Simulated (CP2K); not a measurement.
The O K edge of cyclopentenone was computed by TDDFT (CP2K XAS_TDP, aug-cc-pVDZ, TDA) at these levels: PBE, PBEh(45%) and PBEh(45%) + GW2X. The first three lines of O1 (bonded to C) with a strength over 0.0015, energy in eV and strength:

| run | first | second | third |
| --- | --- | --- | --- |
| 1 | 526.41 (0.040) | 532.05 (0.002) | 533.88 (0.003) |
| 2 | 508.09 (0.016) | 510.15 (0.003) | 510.80 (0.006) |
| 3 | 531.05 (0.039) | 536.69 (0.002) | 538.51 (0.003) |

Q: Which run is which?

Run 1: PBEh(45%) (45 % exact exchange). Run 2: PBE (0 % exact exchange). Run 3: PBEh(45%) + GW2X (45 % exact exchange). Self-interaction lifts the core level, so the uncorrected lines rise with the share of exact exchange. The GW2X run keeps the spacings of its parent: 5.64 eV between the first two lines in run 3, 5.64 eV in run 1. Its shift is +4.64 eV, since the Kohn–Sham level at this share of exchange lies that far above the quasiparticle level.

Wall times of the underlying runs (CP2K, core-level spectrum, C5H6O, 12 atoms, basis aug-cc-pVDZ), all on 2 threads of Arm Neoverse V2, shared host:

| level | runs | wall time |
| --- | --- | --- |
| PBEh(45%), all-electron | 2 | 20 to 71 s each |
| PBE, all-electron | 1 | 40 s |

[Hosts, paths, dates, database ids (printed as entryN), source tags and the programs' standing remarks are cut or masked in the printed files.]
